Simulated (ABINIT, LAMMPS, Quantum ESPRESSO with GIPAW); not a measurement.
# NMR parameters of a model of aluminosilicate glass, Si8Al8O28, part 3 of 3

LAMMPS, ABINIT and Quantum ESPRESSO with GIPAW; PBE.

So far. Step 3 (Electric field gradients): The largest coupling is 22.9 MHz, on Al15 (Al[4]).

### Step 6. Sites, surroundings and shifts

To read the numbers as a spectroscopist would, each atom is sorted by its first and second neighbours.

To turn shieldings into shifts, lines fitted to measured solids are used. 29Si: δ = (302.9 − σ) / 1.311, zero at TMS, fitted to 7 measured sites in BaSiO3, Li2Si2O5, LiAlSi2O6, SiO2, SrLi2SiO4 and Zn4Si2O7(OH)2·H2O, with a scatter of 0.98 ppm (standard error over the points kept); 27Al: δ = (559.6 − σ) / 0.888, zero at aqueous Al3+, fitted to 6 measured sites in Al2O3, Al2PO4(OH)3, AlOOH, AlPO4 and Na2Al2B2O7, with a scatter of 4.9 ppm (standard error over the points kept); 17O: δ = (262.7 − σ) / 1.179, zero at liquid water, fitted to 6 measured sites in Al2O3, Li2SO4·H2O, MgO and SiO2, with a scatter of 5.2 ppm (standard error over the points kept). Those crystals were relaxed in atoms and cell by pw.x. The σ that goes into the lines is σ_iso plus the shape term of a spherical sample, 7.6 ppm here. The silicon line rests on four-coordinate oxides alone. Of the shifts, some of 27Al (fitted from 12.6 to 70.3 ppm) lie beyond the fitted range, where the error can exceed the scatter.

The shieldings hold no macroscopic shape term. Neighbours count within bond cut-offs, each next neighbour once, also across a shared edge; Qn counts bridges to any network cation, and angles are those at anions between two network cations; modifiers count anions within a fixed reach (Li 2.6, Na and Ca 3.0, Sr 3.2, Ba 3.4, K 3.45 Å to O), and bonds to H stay out of an anion's mean; (×n) marks like atoms. Qn is a tetrahedron with n bridging anions; a number in brackets is a coordination number. C_Q is for 27Al and 17O.

```
atom      surroundings                                                   further  mean bond (Å)  bridge angle (°)  σ_iso (ppm)  span (ppm)  δ_iso (ppm)  C_Q (MHz)   η_Q
 Si1                Q4                  next 4 Al, 2 Si (an anion bridges three)          1.655               154        420.5        81.6        -95.5          -     -
 Si2                Q4  next 3 Al, 2 Si (an anion bridges three) (a shared edge)          1.649               147        419.1       121.2        -94.4          -     -
 Si3                Q4                  next 3 Al, 2 Si (an anion bridges three)          1.661               162        433.6       137.2       -105.5          -     -
 Si4                Q4                  next 4 Al, 1 Si (an anion bridges three)          1.647               127        407.8        58.8        -85.9          -     -
 Si5                Q4                  next 3 Al, 2 Si (an anion bridges three)          1.632               154        430.1        80.8       -102.8          -     -
 Si6                Q4                                           next 2 Al, 2 Si          1.643               146        425.8        71.8        -99.6          -     -
 Si7                Q4                  next 3 Al, 2 Si (an anion bridges three)          1.650               150        428.4        92.0       -101.5          -     -
 Si8                Q4                  next 2 Al, 3 Si (an anion bridges three)          1.628               149        427.0       100.9       -100.5          -     -
 Al9             Al[5]  next 3 Al, 3 Si (an anion bridges three) (a shared edge)          1.904               145        520.8        93.5         35.1       9.66  0.79
Al10             Al[4]  next 2 Al, 4 Si (an anion bridges three) (a shared edge)          1.785               180        499.3        51.5         59.2      11.58  0.92
Al11             Al[5]  next 3 Al, 4 Si (an anion bridges three) (a shared edge)          1.919               171        534.0        82.2         20.2      -8.81  0.84
Al12             Al[4]  next 4 Al, 2 Si (an anion bridges three) (a shared edge)          1.784               171        501.7        67.2         56.5     -10.32  0.38
Al13             Al[4]                  next 3 Al, 3 Si (an anion bridges three)          1.779               143        493.3        48.2         66.0      -8.02  0.68
Al14             Al[4]                  next 5 Al, 1 Si (an anion bridges three)          1.758               135        485.7        71.0         74.6      10.05  0.78
Al15             Al[4]  next 2 Al, 3 Si (an anion bridges three) (a shared edge)          1.782               132        484.2       178.8         76.2      -22.9  0.76
Al16             Al[4]                  next 2 Al, 4 Si (an anion bridges three)          1.796               119        489.3        64.9         70.5     -11.31  0.73
 O17  bridging Si-O-Si                                                         -          1.648               158        202.5           -         44.6      -6.14  0.05
 O18  bridging Al-O-Si                                                         -          1.679               146        213.2           -         35.5      -4.40  0.22
 O19   O on 3 (AlAlSi)                                                         -          1.838                 -        184.0           -         60.3       4.06  0.66
 O20  bridging Si-O-Si                                                         -          1.667               144        171.6           -         70.7      -5.96  0.16
 O21   O on 3 (AlAlSi)                                                         -          1.803                 -        185.2           -         59.2       4.59  0.61
 O22   O on 3 (AlAlSi)                                                         -          1.815                 -        189.9           -         55.3       3.36  0.93
 O23  bridging Si-O-Si                                                         -          1.617               156        208.1           -         39.8      -5.40  0.22
 O24   O on 3 (AlSiSi)                                                         -          1.795                 -        175.9           -         67.1       4.75  0.51
 O25  bridging Al-O-Si                                                         -          1.688               110        187.5           -         57.3       3.02  1.00
 O26  bridging Al-O-Si                                                         -          1.680               132        199.7           -         47.0      -3.36  0.27
 O27  bridging Al-O-Si                                                         -          1.681               144        201.9           -         45.1      -4.37  0.17
 O28   O on 3 (AlAlAl)                                                         -          1.868                 -        194.7           -         51.2       3.09  0.79
 O29   O on 3 (AlAlSi)                                                         -          1.817                 -        202.8           -         44.3       4.25  0.58
 O30  bridging Al-O-Si                                                         -          1.682               128        189.4           -         55.7      -3.99  0.19
 O31  bridging Al-O-Si                                                         -          1.691               171        212.8           -         35.8      -5.12  0.16
 O32   O on 3 (AlAlAl)                                                         -          1.809                 -        209.9           -         38.3       2.44  0.61
 O33  bridging Al-O-Al                                                         -          1.681               138        213.5           -         35.2      -2.38  0.19
 O34  bridging Al-O-Si                                                         -          1.648               127        206.5           -         41.1      -3.16  0.51
 O35   O on 3 (AlSiSi)                                                         -          1.780                 -        172.6           -         69.9      -4.84  0.80
 O36   O on 3 (AlAlAl)                                                         -          1.789                 -        209.5           -         38.6       2.51  0.21
 O37  bridging Al-O-Si                                                         -          1.669               135        201.8           -         45.2      -4.00  0.26
 O38  bridging Si-O-Si                                                         -          1.629               163        206.7           -         41.0      -5.81  0.09
 O39  bridging Al-O-Si                                                         -          1.655               180        213.7           -         35.0      -4.79  0.09
 O40  bridging Al-O-Si                                                         -          1.662               151        197.0           -         49.3      -4.29  0.33
 O41  bridging Si-O-Si                                                         -          1.657               129        177.4           -         65.9      -5.23  0.27
 O42  bridging Al-O-Si                                                         -          1.672               171        219.7           -         30.0      -4.99  0.18
 O43  bridging Si-O-Si                                                         -          1.606               159        208.9           -         39.1      -5.40  0.19
 O44   O on 3 (AlAlSi)                                                         -          1.912                 -        177.1           -         66.1       3.93  0.91
```

Gathered by surroundings (P_Q = |C_Q| (1 + η²/3)^½):

```
nucleus      surroundings  atoms  scale  mean (ppm)      range (ppm)  mean P_Q (MHz)
   29Si                Q4      8  δ_iso       -98.2  -105.5 to -85.9               -
   27Al             Al[4]      6  δ_iso        67.2     56.5 to 76.2           13.44
   27Al             Al[5]      2  δ_iso        27.7     20.2 to 35.1           10.20
    17O   O on 3 (AlSiSi)      2  δ_iso        68.5     67.1 to 69.9            5.14
    17O   O on 3 (AlAlSi)      5  δ_iso        57.0     44.3 to 66.1            4.39
    17O  bridging Si-O-Si      6  δ_iso        50.2     39.1 to 70.7            5.69
    17O  bridging Al-O-Si     11  δ_iso        43.3     30.0 to 57.3            4.22
    17O   O on 3 (AlAlAl)      3  δ_iso        42.7     38.3 to 51.2            2.84
    17O  bridging Al-O-Al      1  δ_iso        35.2                -            2.40
```

Simulated spectrum: 29Si MAS at 10 kHz, 11.7 T (99.0 MHz), lines broadened by 6 ppm; rigid lattice, with dipolar and J couplings left out.

δ (ppm), intensity and a bar:
```
     39.1       0.00 
     31.1       0.00 
     23.1       0.00 
     15.2       0.00 
      7.2       0.01 
     -0.8       0.01 
     -8.7       0.00 
    -16.7       0.00 
    -24.7       0.00 
    -32.6       0.00 
    -40.6       0.00 
    -48.5       0.00 
    -56.5       0.00 
    -64.5       0.00 
    -72.4       0.01 
    -80.4       0.04 #
    -85.7       0.27 ########
    -88.4       0.20 ######
    -96.3       0.67 ####################
   -101.0       1.00 ##############################
   -104.3       0.71 #####################
   -112.3       0.04 #
   -120.2       0.01 
   -128.2       0.00 
   -136.2       0.00 
   -144.1       0.00 
   -152.1       0.00 
   -160.0       0.00 
   -168.0       0.00 
   -176.0       0.00 
   -183.9       0.00 
   -191.9       0.00 
   -199.9       0.00 
   -207.8       0.01 
   -215.8       0.00 
   -223.8       0.00 
   -231.7       0.00 
   -239.0       0.00
```

Well-separated maxima, weaker and overlapping ones left out (ppm: height): -85.7: 0.27, -101.0: 1.00. Spinning sidebands lie 101 ppm apart.

Simulated spectrum: 17O fast MAS, 9.4 T (54.3 MHz), central transition to second order, lines broadened by 8 ppm; rigid lattice, with dipolar and J couplings and satellite transitions left out.

```
δ (ppm)  intensity
  109.9       0.00
  101.3       0.00
   92.8       0.00
   84.3       0.00
   75.7       0.00
   67.2       0.02
   58.7       0.08
   50.1       0.20
   41.6       0.38
   33.0       0.78
   24.5       1.00
   23.1       1.00
   16.0       0.92
    7.4       0.70
   -1.1       0.53
   -9.6       0.40
  -18.2       0.31
  -26.7       0.25
  -35.3       0.22
  -43.8       0.19
  -52.3       0.14
  -60.9       0.09
  -69.4       0.06
  -77.9       0.04
  -86.5       0.02
  -95.0       0.02
 -103.6       0.01
 -112.1       0.01
 -120.6       0.00
 -129.2       0.00
 -137.7       0.00
 -146.2       0.00
 -154.8       0.00
 -163.3       0.00
 -171.9       0.00
 -180.4       0.00
 -188.2       0.00
```

Well-separated maxima, weaker and overlapping ones left out (ppm: height): 23.1: 1.00.

### Step 7. Summary of results

* non-bridging anions per network cation: 0.00
* 29Si in Q4: 8 atoms, mean δ_iso -98.2 ppm
* 27Al, Al with 4 neighbours: 6 atoms, mean δ_iso 67.2 ppm, mean P_Q 13.44 MHz
* 27Al, Al with 5 neighbours: 2 atoms, mean δ_iso 27.7 ppm, mean P_Q 10.20 MHz
* 17O, O on 3 (AlSiSi): 2 atoms, mean δ_iso 68.5 ppm, mean P_Q 5.14 MHz
* 17O, O on 3 (AlAlSi): 5 atoms, mean δ_iso 57.0 ppm, mean P_Q 4.39 MHz
* 17O, bridging Si-O-Si: 6 atoms, mean δ_iso 50.2 ppm, mean P_Q 5.69 MHz
* 17O, bridging Al-O-Si: 11 atoms, mean δ_iso 43.3 ppm, mean P_Q 4.22 MHz
* 17O, O on 3 (AlAlAl): 3 atoms, mean δ_iso 42.7 ppm, mean P_Q 2.84 MHz
* 17O, bridging Al-O-Al: 1 atom, mean δ_iso 35.2 ppm, mean P_Q 2.40 MHz

What this shows: The 44 atoms fall into 9 classes of surroundings; 29Si covers δ_iso -105.5 to -85.9 ppm over Q4. Higher coordination shields Al: the mean shift drops by 40 ppm for each further neighbour. Al-O-Si bridges have a mean P_Q of 4.2 MHz and Si-O-Si bridges 5.7 MHz, the drop that parts them in ¹⁷O MQMAS. Over the 8 sites of class Q4, δ_iso falls with the mean bridging angle, by 0.53 ppm for each degree (correlation -0.87; few points, so a rough guide). Over the 6 sites of class Al[4], δ_iso falls with the mean bridging angle, by 0.29 ppm for each degree (correlation -0.86; few points, so a rough guide). Over the 11 sites of class bridging Al-O-Si, δ_iso falls with the mean bridging angle, by 0.32 ppm for each degree (correlation -0.80). The cell grew by 5.1 % in volume. The shares of structural units belong to this one small cell, cooled at 100 K/ps, and are not those of a real glass; strain and the lack of motion tend to raise C_Q of tetrahedral and modifier sites. In tests on quartz and corundum these datasets gave field gradients at O and Al 7 to 9 % below those of a second PAW code. The response used a single k-point, (¼, ¼, ¼). In tests on three oxide cells of about 25 atoms that left errors of 1 to 3.5 ppm on Si and Al, under 1 ppm on B, Li and H and 5 to 12 ppm on O (r.m.s., against a shifted 2×2×2 mesh); other nuclei were not tested. Spans missed by up to 10 ppm on Si and Al and by tens of ppm on O, so none are given for anions.

Wall times in the study that this comes from, which may hold more runs than are used here (Al2Si2O7, 44 atoms), on shared hosts:

| program | run | level | k-mesh | cutoff | hardware | wall time |
| --- | --- | --- | --- | --- | --- | --- |
| Quantum ESPRESSO's pw.x | cell relaxation | PBE | 1×1×1 | 50 Ry | 4 MPI ranks of Arm Neoverse V2 | 70 min |
| Quantum ESPRESSO's pw.x | SCF | PBE | 1×1×1 | 50 Ry | 4 MPI ranks of Arm Neoverse V2 | 3.7 min |
| Quantum ESPRESSO's gipaw.x | NMR shieldings | PBE | 1×1×1 | 50 Ry | 4 MPI ranks of Arm Neoverse V2 | 22 min |

Each time is that of one step. Some steps read the files of earlier runs, which need not all be listed here.

[Banner, clock, file and message-heading lines were taken out of the pw.x and gipaw.x logs.]

[Logs are printed without paths, hosts, clocks, repeated set-up lines and the standing remarks that a program may print on its own settings, such as how far it seeks lower states.]

[Hosts, paths, dates, database ids (printed as entryN), source tags and the programs' standing remarks are cut or masked in the printed files.]

[Where a shifted k mesh is named, it is that of the shielding runs; field gradients and relaxations by the unnamed code can have run on the unshifted mesh.]

[This study's Quantum ESPRESSO runs used a patched development version (8.0dev).]
